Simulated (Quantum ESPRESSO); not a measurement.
**CdGe (Pm-3m): what goes wrong in a phonon run**

Aim: a sound run on CdGe (Pm-3m), then inputs with one fault each.

Program: Quantum ESPRESSO 7.5. Level of theory: DFT LDA, scalar-relativistic, plane waves, GBRV ultrasoft pseudopotentials. Results are calculated unless marked as measured.

The structure was built from a prototype and need not be the compound's stable phase.

## Step 1: The starting structure

Symmetry: Pm-3m, No. 221, cubic system. The conventional cell has a = 3.395 Å, b = 3.395 Å, c = 3.395 Å, α = 90.00°, β = 90.00°, γ = 90.00°. Nearest to Cd lie 8 Ge at 2.94 Å. Ge has 8 Cd at 2.94 Å nearest. Farther neighbours are not listed.

## Step 2: Self-consistent run for the response

The response is built on this ground state, so it is converged far tighter than an energy would need. Occupations are smeared.

scf.in reads:

```
 &control
    calculation='scf',
    prefix='x',
    outdir='./tmp',
    pseudo_dir='./pseudo',
    tprnfor=.true.,
    tstress=.true.,
 /
 &system
    ibrav=1,
    celldm(1)=6.41592466,
    nat=2,
    ntyp=2,
    ecutwfc=45.0,
    ecutrho=270.0,
    occupations='smearing',
    smearing='mv',
    degauss=0.02,
 /
 &electrons
    conv_thr=1.0d-12,
    mixing_beta=0.7,
    electron_maxstep=100,
 /
ATOMIC_SPECIES
 Cd    112.4140  Cd.upf
 Ge     72.6300  Ge.upf
ATOMIC_POSITIONS crystal
 Cd     0.000000000   0.000000000   0.000000000
 Ge     0.500000000   0.500000000   0.500000000
K_POINTS automatic
 12 12 12 0 0 0
```

Launch:

```console
> OMP_NUM_THREADS=1 mpirun -n 4 pw.x -nk 4 -in scf.in > scf.out
```

Log:

```text
[banners, grids, parts of the stress and lines that vanish by symmetry left out]
Program PWSCF v.7.5
     bravais-lattice index     =            1
     lattice parameter (alat)  =       6.4159  a.u.
[...]
kinetic-energy cutoff     =      45.0000  Ry
     charge density cutoff     =     270.0000  Ry
     scf convergence threshold =      1.0E-12
[...]
Exchange-correlation=  SLA  PZ   NOGX NOGC
                           (   1   1   0   0   0   0   0)
[...]
48 Sym. Ops., with inversion, found
[...]
number of k points=    84  Marzari-Vanderbilt smearing, width (Ry)=  0.0200
[...]
End of self-consistent calculation
[...]
the Fermi energy is    11.5857 ev
!    total energy              =    -327.56683021 Ry
[...]
convergence has been achieved in  10 iterations
[...]
atom    1 type  1   force =     0.00000000    0.00000000    0.00000000
     atom    2 type  2   force =     0.00000000    0.00000000    0.00000000
     Total force =     0.000000     Total SCF correction =     0.000000
[...]
total   stress  (Ry/bohr**3)                   (kbar)     P=        4.74
[...]
XML data file, charge density, pseudopotentials, collected wavefunctions

   JOB DONE.
```

Elapsed: 10 s, on 4 MPI ranks of Arm Neoverse V1, shared host.

This step gave:

```
volume per atom   : 19.57 Å³
pressure          : 0.4740 GPa
gap on the k-mesh : 0 eV
```

The cell stands at 0.47 GPa, so the frequencies below are those of a cell under stress.

## Step 3: Zone-centre response

At q = 0 one unit cell holds all displacements; symmetry groups them into irreducible representations that are solved one by one. With smeared occupations no response to a homogeneous field can be asked.

ph.in reads:

```
phonons
 &inputph
    prefix='x',
    outdir='./tmp',
    fildyn='g.dyn',
    tr2_ph=1.0d-18,
    alpha_mix(1)=0.4,
    nmix_ph=8,
 /
0.000000000000 0.000000000000 0.000000000000
```

Launch:

```console
> OMP_NUM_THREADS=1 mpirun -n 4 ph.x -nk 4 -in ph.in > ph.out
```

Log:

```text
[banners, grids, parts of the stress and lines that vanish by symmetry left out]
[banner, memory and clock lines left out]
Program PHONON v.7.5

     ./tmp/x.save/

     IMPORTANT: XC functional enforced from input :
     Exchange-correlation= PZ
                           (   1   1   0   0   0   0   0)
     Any further DFT definition will be discarded
     Please, verify this is what you really want

     G-vector sticks info

     negative rho (up, down):  2.101E-02 0.000E+00
     Reading collected, re-writing distributed wavefunctions in ./tmp/

     Number and degeneracy of irreps per q-point
       N         xq(1)         xq(2)         xq(3)   N irreps
       1   0.000000000   0.000000000   0.000000000       2
        3   3

     Calculation of q =    0.0000000   0.0000000   0.0000000

     phonons

     bravais-lattice index     =            1
     lattice parameter (alat)  =       6.4159  a.u.
     unit-cell volume          =     264.1057 (a.u.)^3
     number of atoms/cell      =            2
     number of atomic types    =            2
     kinetic-energy cut-off    =      45.0000  Ry
     charge density cut-off    =     270.0000  Ry
     convergence threshold     =      1.0E-18
     beta                      =       0.4000
     number of iterations used =            8
     Exchange-correlation= PZ
                           (   1   1   0   0   0   0   0)

     celldm(1)=    6.41592  celldm(2)=    0.00000  celldm(3)=    0.00000
     celldm(4)=    0.00000  celldm(5)=    0.00000  celldm(6)=    0.00000

     crystal axes: (cart. coord. in units of alat)
               a(1) = (  1.0000  0.0000  0.0000 )
               a(2) = (  0.0000  1.0000  0.0000 )
               a(3) = (  0.0000  0.0000  1.0000 )

     reciprocal axes: (cart. coord. in units 2 pi/alat)
               b(1) = (  1.0000  0.0000  0.0000 )
               b(2) = (  0.0000  1.0000  0.0000 )
               b(3) = (  0.0000  0.0000  1.0000 )

     Atoms inside the unit cell:

     Cartesian axes

     site n.  atom      mass           positions (alat units)
        1  Cd    112.4140   tau(    1) = (    0.00000    0.00000    0.00000  )
        2  Ge     72.6300   tau(    2) = (    0.50000    0.50000    0.50000  )

     Computing dynamical matrix for
                    q = (   0.0000000   0.0000000   0.0000000 )

     49 Sym.Ops. (with q -> -q+G )

     G cutoff =  281.5286  (  19837 G-vectors)     FFT grid: ( 36, 36, 36)
     G cutoff =  187.6857  (  10827 G-vectors)  smooth grid: ( 27, 27, 27)

     number of k points=    84  Marzari-Vanderbilt smearing, width (Ry)=  0.0200
                       cart. coord. in units 2pi/alat
        k(    1) = (   0.0000000   0.0000000   0.0000000), wk =   0.0011574
        k(    2) = (   0.0000000   0.0000000   0.0833333), wk =   0.0069444
        k(    3) = (   0.0000000   0.0000000   0.1666667), wk =   0.0069444
        [... further k-points left out ...]

     PseudoPot. # 1 for Cd read from file:
     ./pseudo/Cd.upf
     Pseudo is Ultrasoft + core correction, Zval = 12.0
     Using radial grid of  889 points,  6 beta functions with:
                l(1) =   0
                l(2) =   0
                l(3) =   1
                l(4) =   1
                l(5) =   2
                l(6) =   2
     Q(r) pseudized with  6 coefficients,  rinner =    1.000   1.000   1.000
                                                       1.000   1.000

     PseudoPot. # 2 for Ge read from file:
     ./pseudo/Ge.upf
     Pseudo is Ultrasoft + core correction, Zval = 14.0
     Using radial grid of  873 points,  6 beta functions with:
                l(1) =   0
                l(2) =   0
                l(3) =   1
                l(4) =   1
                l(5) =   2
                l(6) =   2
     Q(r) pseudized with  8 coefficients,  rinner =    1.400   1.400   1.400
                                                       1.400   1.400

     Mode symmetry, O_h (m-3m)  point group:

     Atomic displacements:
     There are    2 irreducible representations

     Representation     1      3 modes -  To be done

     Representation     2      3 modes -  To be done

     Alpha used in Ewald sum =   2.6000

     negative rho (up, down):  2.101E-02 0.000E+00

     Representation #   1 modes #   1   2   3

     Self-consistent Calculation
      iter #   1   av.it.:   5.9
      thresh= 1.000E-02 alpha_mix =  0.400 |ddv_scf|^2 =  7.623E-06
      iter #   2   av.it.:   9.8
      thresh= 2.761E-04 alpha_mix =  0.400 |ddv_scf|^2 =  6.105E-07
      iter #   3   av.it.:   9.8
      thresh= 7.813E-05 alpha_mix =  0.400 |ddv_scf|^2 =  4.646E-08
      iter #   4   av.it.:  10.6
      thresh= 2.155E-05 alpha_mix =  0.400 |ddv_scf|^2 =  2.537E-09
      iter #   5   av.it.:  11.0
      thresh= 5.037E-06 alpha_mix =  0.400 |ddv_scf|^2 =  1.279E-11
      iter #   6   av.it.:  11.5
      thresh= 3.576E-07 alpha_mix =  0.400 |ddv_scf|^2 =  1.396E-12
      iter #   7   av.it.:  11.8
      thresh= 1.181E-07 alpha_mix =  0.400 |ddv_scf|^2 =  1.327E-14
      iter #   8   av.it.:  11.9
      thresh= 1.152E-08 alpha_mix =  0.400 |ddv_scf|^2 =  6.765E-17
      iter #   9   av.it.:   9.7
      thresh= 8.225E-10 alpha_mix =  0.400 |ddv_scf|^2 =  1.724E-17
      iter #  10   av.it.:  11.6
      thresh= 4.152E-10 alpha_mix =  0.400 |ddv_scf|^2 =  1.514E-20

     End of self-consistent calculation

     Convergence has been achieved

     Representation #   2 modes #   4   5   6

     Self-consistent Calculation
      iter #   1   av.it.:   4.8
      thresh= 1.000E-02 alpha_mix =  0.400 |ddv_scf|^2 =  3.351E-06
      iter #   2   av.it.:  10.0
      thresh= 1.831E-04 alpha_mix =  0.400 |ddv_scf|^2 =  7.668E-08
      iter #   3   av.it.:  10.5
      thresh= 2.769E-05 alpha_mix =  0.400 |ddv_scf|^2 =  2.606E-09
      iter #   4   av.it.:  11.6
      thresh= 5.105E-06 alpha_mix =  0.400 |ddv_scf|^2 =  7.953E-11
      iter #   5   av.it.:  11.8
      thresh= 8.918E-07 alpha_mix =  0.400 |ddv_scf|^2 =  6.007E-13
      iter #   6   av.it.:  11.3
      thresh= 7.751E-08 alpha_mix =  0.400 |ddv_scf|^2 =  1.182E-13
      iter #   7   av.it.:  11.8
      thresh= 3.439E-08 alpha_mix =  0.400 |ddv_scf|^2 =  1.236E-15
      iter #   8   av.it.:  11.6
      thresh= 3.515E-09 alpha_mix =  0.400 |ddv_scf|^2 =  3.385E-18
      iter #   9   av.it.:  11.7
      thresh= 1.840E-10 alpha_mix =  0.400 |ddv_scf|^2 =  5.512E-19

     End of self-consistent calculation

     Convergence has been achieved

     Number of q in the star =    1
     List of q in the star:
          1   0.000000000   0.000000000   0.000000000

     Diagonalizing the dynamical matrix

     q = (    0.000000000   0.000000000   0.000000000 )

 **************************************************************************
     freq (    1) =      -0.160135 [THz] =      -5.341534 [cm-1]
     freq (    2) =      -0.160135 [THz] =      -5.341534 [cm-1]
     freq (    3) =      -0.160135 [THz] =      -5.341534 [cm-1]
     freq (    4) =       3.159090 [THz] =     105.375890 [cm-1]
     freq (    5) =       3.159090 [THz] =     105.375890 [cm-1]
     freq (    6) =       3.159090 [THz] =     105.375890 [cm-1]
 **************************************************************************

     Mode symmetry, O_h (m-3m)  point group:

     freq (   1-   3) =         -5.3  [cm-1]   --> T_1u G_15  G_4- I
     freq (   4-   6) =        105.4  [cm-1]   --> T_1u G_15  G_4- I
```

Elapsed: 2.3 min, on 4 MPI ranks; 9.3 min of CPU time.

Read from the output:

```yaml
largest_acoustic_frequency_at_the_zone_centre_before_the_sum_rule: -5.34 cm⁻¹
highest_optical_zone_centre_mode_no_lo_to_term: 105.4 cm⁻¹
lowest_optical_zone_centre_mode: 105.4 cm⁻¹
```

The acoustic modes at Γ come out as far as 5.3 cm⁻¹ from zero, where they should vanish, a small numerical error.

## Step 4: Zone-centre response: a threshold far too loose

A fault is put into the input on purpose.

It starts from a fresh copy of the ground state of step 2.

ph.in reads:

```
phonons
 &inputph
    prefix='x',
    outdir='./tmp',
    fildyn='b.dyn',
    tr2_ph=1.0d-04,
    alpha_mix(1)=0.4,
    nmix_ph=8,
 /
0.000000000000 0.000000000000 0.000000000000
```

Log:

```text
[banners, grids, parts of the stress and lines that vanish by symmetry left out]
[banner, memory and clock lines left out]
Program PHONON v.7.5

     ./tmp/x.save/

     IMPORTANT: XC functional enforced from input :
     Exchange-correlation= PZ
                           (   1   1   0   0   0   0   0)
     Any further DFT definition will be discarded
     Please, verify this is what you really want

     G-vector sticks info

     negative rho (up, down):  2.101E-02 0.000E+00
     Reading collected, re-writing distributed wavefunctions in ./tmp/

     Number and degeneracy of irreps per q-point
       N         xq(1)         xq(2)         xq(3)   N irreps
       1   0.000000000   0.000000000   0.000000000       2
        3   3

     Calculation of q =    0.0000000   0.0000000   0.0000000

     phonons

     bravais-lattice index     =            1
     lattice parameter (alat)  =       6.4159  a.u.
     unit-cell volume          =     264.1057 (a.u.)^3
     number of atoms/cell      =            2
     number of atomic types    =            2
     kinetic-energy cut-off    =      45.0000  Ry
     charge density cut-off    =     270.0000  Ry
     convergence threshold     =      1.0E-04
     beta                      =       0.4000
     number of iterations used =            8
     Exchange-correlation= PZ
                           (   1   1   0   0   0   0   0)

     celldm(1)=    6.41592  celldm(2)=    0.00000  celldm(3)=    0.00000
     celldm(4)=    0.00000  celldm(5)=    0.00000  celldm(6)=    0.00000

     crystal axes: (cart. coord. in units of alat)
               a(1) = (  1.0000  0.0000  0.0000 )
               a(2) = (  0.0000  1.0000  0.0000 )
               a(3) = (  0.0000  0.0000  1.0000 )

     reciprocal axes: (cart. coord. in units 2 pi/alat)
               b(1) = (  1.0000  0.0000  0.0000 )
               b(2) = (  0.0000  1.0000  0.0000 )
               b(3) = (  0.0000  0.0000  1.0000 )

     Atoms inside the unit cell:

     Cartesian axes

     site n.  atom      mass           positions (alat units)
        1  Cd    112.4140   tau(    1) = (    0.00000    0.00000    0.00000  )
        2  Ge     72.6300   tau(    2) = (    0.50000    0.50000    0.50000  )

     Computing dynamical matrix for
                    q = (   0.0000000   0.0000000   0.0000000 )

     49 Sym.Ops. (with q -> -q+G )

     G cutoff =  281.5286  (  19837 G-vectors)     FFT grid: ( 36, 36, 36)
     G cutoff =  187.6857  (  10827 G-vectors)  smooth grid: ( 27, 27, 27)

     number of k points=    84  Marzari-Vanderbilt smearing, width (Ry)=  0.0200
                       cart. coord. in units 2pi/alat
        k(    1) = (   0.0000000   0.0000000   0.0000000), wk =   0.0011574
        k(    2) = (   0.0000000   0.0000000   0.0833333), wk =   0.0069444
        k(    3) = (   0.0000000   0.0000000   0.1666667), wk =   0.0069444
        [... further k-points left out ...]

     PseudoPot. # 1 for Cd read from file:
     ./pseudo/Cd.upf
     Pseudo is Ultrasoft + core correction, Zval = 12.0
     Using radial grid of  889 points,  6 beta functions with:
                l(1) =   0
                l(2) =   0
                l(3) =   1
                l(4) =   1
                l(5) =   2
                l(6) =   2
     Q(r) pseudized with  6 coefficients,  rinner =    1.000   1.000   1.000
                                                       1.000   1.000

     PseudoPot. # 2 for Ge read from file:
     ./pseudo/Ge.upf
     Pseudo is Ultrasoft + core correction, Zval = 14.0
     Using radial grid of  873 points,  6 beta functions with:
                l(1) =   0
                l(2) =   0
                l(3) =   1
                l(4) =   1
                l(5) =   2
                l(6) =   2
     Q(r) pseudized with  8 coefficients,  rinner =    1.400   1.400   1.400
                                                       1.400   1.400

     Mode symmetry, O_h (m-3m)  point group:

     Atomic displacements:
     There are    2 irreducible representations

     Representation     1      3 modes -  To be done

     Representation     2      3 modes -  To be done

     Alpha used in Ewald sum =   2.6000

     negative rho (up, down):  2.101E-02 0.000E+00

     Representation #   1 modes #   1   2   3

     Self-consistent Calculation
      iter #   1   av.it.:   5.9
      thresh= 1.000E-02 alpha_mix =  0.400 |ddv_scf|^2 =  7.623E-06

     End of self-consistent calculation

     Convergence has been achieved

     Representation #   2 modes #   4   5   6

     Self-consistent Calculation
      iter #   1   av.it.:   4.8
      thresh= 1.000E-02 alpha_mix =  0.400 |ddv_scf|^2 =  3.351E-06

     End of self-consistent calculation

     Convergence has been achieved

     Number of q in the star =    1
     List of q in the star:
          1   0.000000000   0.000000000   0.000000000

     Diagonalizing the dynamical matrix

     q = (    0.000000000   0.000000000   0.000000000 )

 **************************************************************************
     freq (    1) =    -196.410880 [THz] =   -6551.561755 [cm-1]
     freq (    2) =    -196.410880 [THz] =   -6551.561755 [cm-1]
     freq (    3) =    -196.410880 [THz] =   -6551.561755 [cm-1]
     freq (    4) =     -74.617727 [THz] =   -2488.979461 [cm-1]
     freq (    5) =     -74.617727 [THz] =   -2488.979461 [cm-1]
     freq (    6) =     -74.617727 [THz] =   -2488.979461 [cm-1]
 **************************************************************************

     Mode symmetry, O_h (m-3m)  point group:

     freq (   1-   3) =      -6551.6  [cm-1]   --> T_1u G_15  G_4- I
     freq (   4-   6) =      -2489.0  [cm-1]   --> T_1u G_15  G_4- I
```

It took 12 s on 4 MPI ranks; 50 s of CPU time.

The run ended normally, but on settings that are not sound.

The fault: a threshold far too loose; the modes run from -6552 to -2489 cm⁻¹, where the sound run has -5 to 105 cm⁻¹.

The self-consistent response stops after a few iterations; the threshold belongs many orders lower.

## Step 5: Linear response at Γ: no wavevector line

A fault is put into the input on purpose.

It starts from a fresh copy of the ground state of step 2.

ph.in reads:

```
phonons
 &inputph
    prefix='x',
    outdir='./tmp',
    fildyn='b.dyn',
    tr2_ph=1.0d-18,
    alpha_mix(1)=0.4,
    nmix_ph=8,
 /
```

Log:

```text
[banner, memory and clock lines left out]
Program PHONON v.7.5

 %%%%%%%%%%%%%%%%%%%%%%%%%%%%%%%%%%%%%%%%%%%%%%%%%%%%%%%%%%%%%%%%%%%%%%%%%%%%%%
     Error in routine phq_readin (1):
     reading xq
 %%%%%%%%%%%%%%%%%%%%%%%%%%%%%%%%%%%%%%%%%%%%%%%%%%%%%%%%%%%%%%%%%%%%%%%%%%%%%%

     stopping ...
```

Run time: 0.48 s. Hardware: 4 MPI ranks.

The program refused the input: “Error in routine phq_readin (1): reading xq”.

The fault: no wavevector line.

Without ldisp the wavevector has to follow the namelist.

## Step 6: Outcome

```json
{
  "A threshold far too loose (ph.x)": "ran to the end; the modes run from -6552 to -2489 cm⁻¹, where the sound run has -5 to 105 cm⁻¹",
  "No wavevector line (ph.x)": "refused: Error in routine phq_readin (1): reading xq"
}
```

An error message ends the chain for no wavevector line. It runs on without an error for a threshold far too loose; there the results, not the exit status, have to be read.

[Host names and launcher messages were left out of these logs when they were recorded.]

[Logs are printed without paths, hosts, clocks, repeated set-up lines and the standing remarks that a program may print on its own settings, such as how far it seeks lower states.]

[Hosts, paths, dates, database ids (printed as entryN), source tags and the programs' standing remarks are cut or masked in the printed files.]
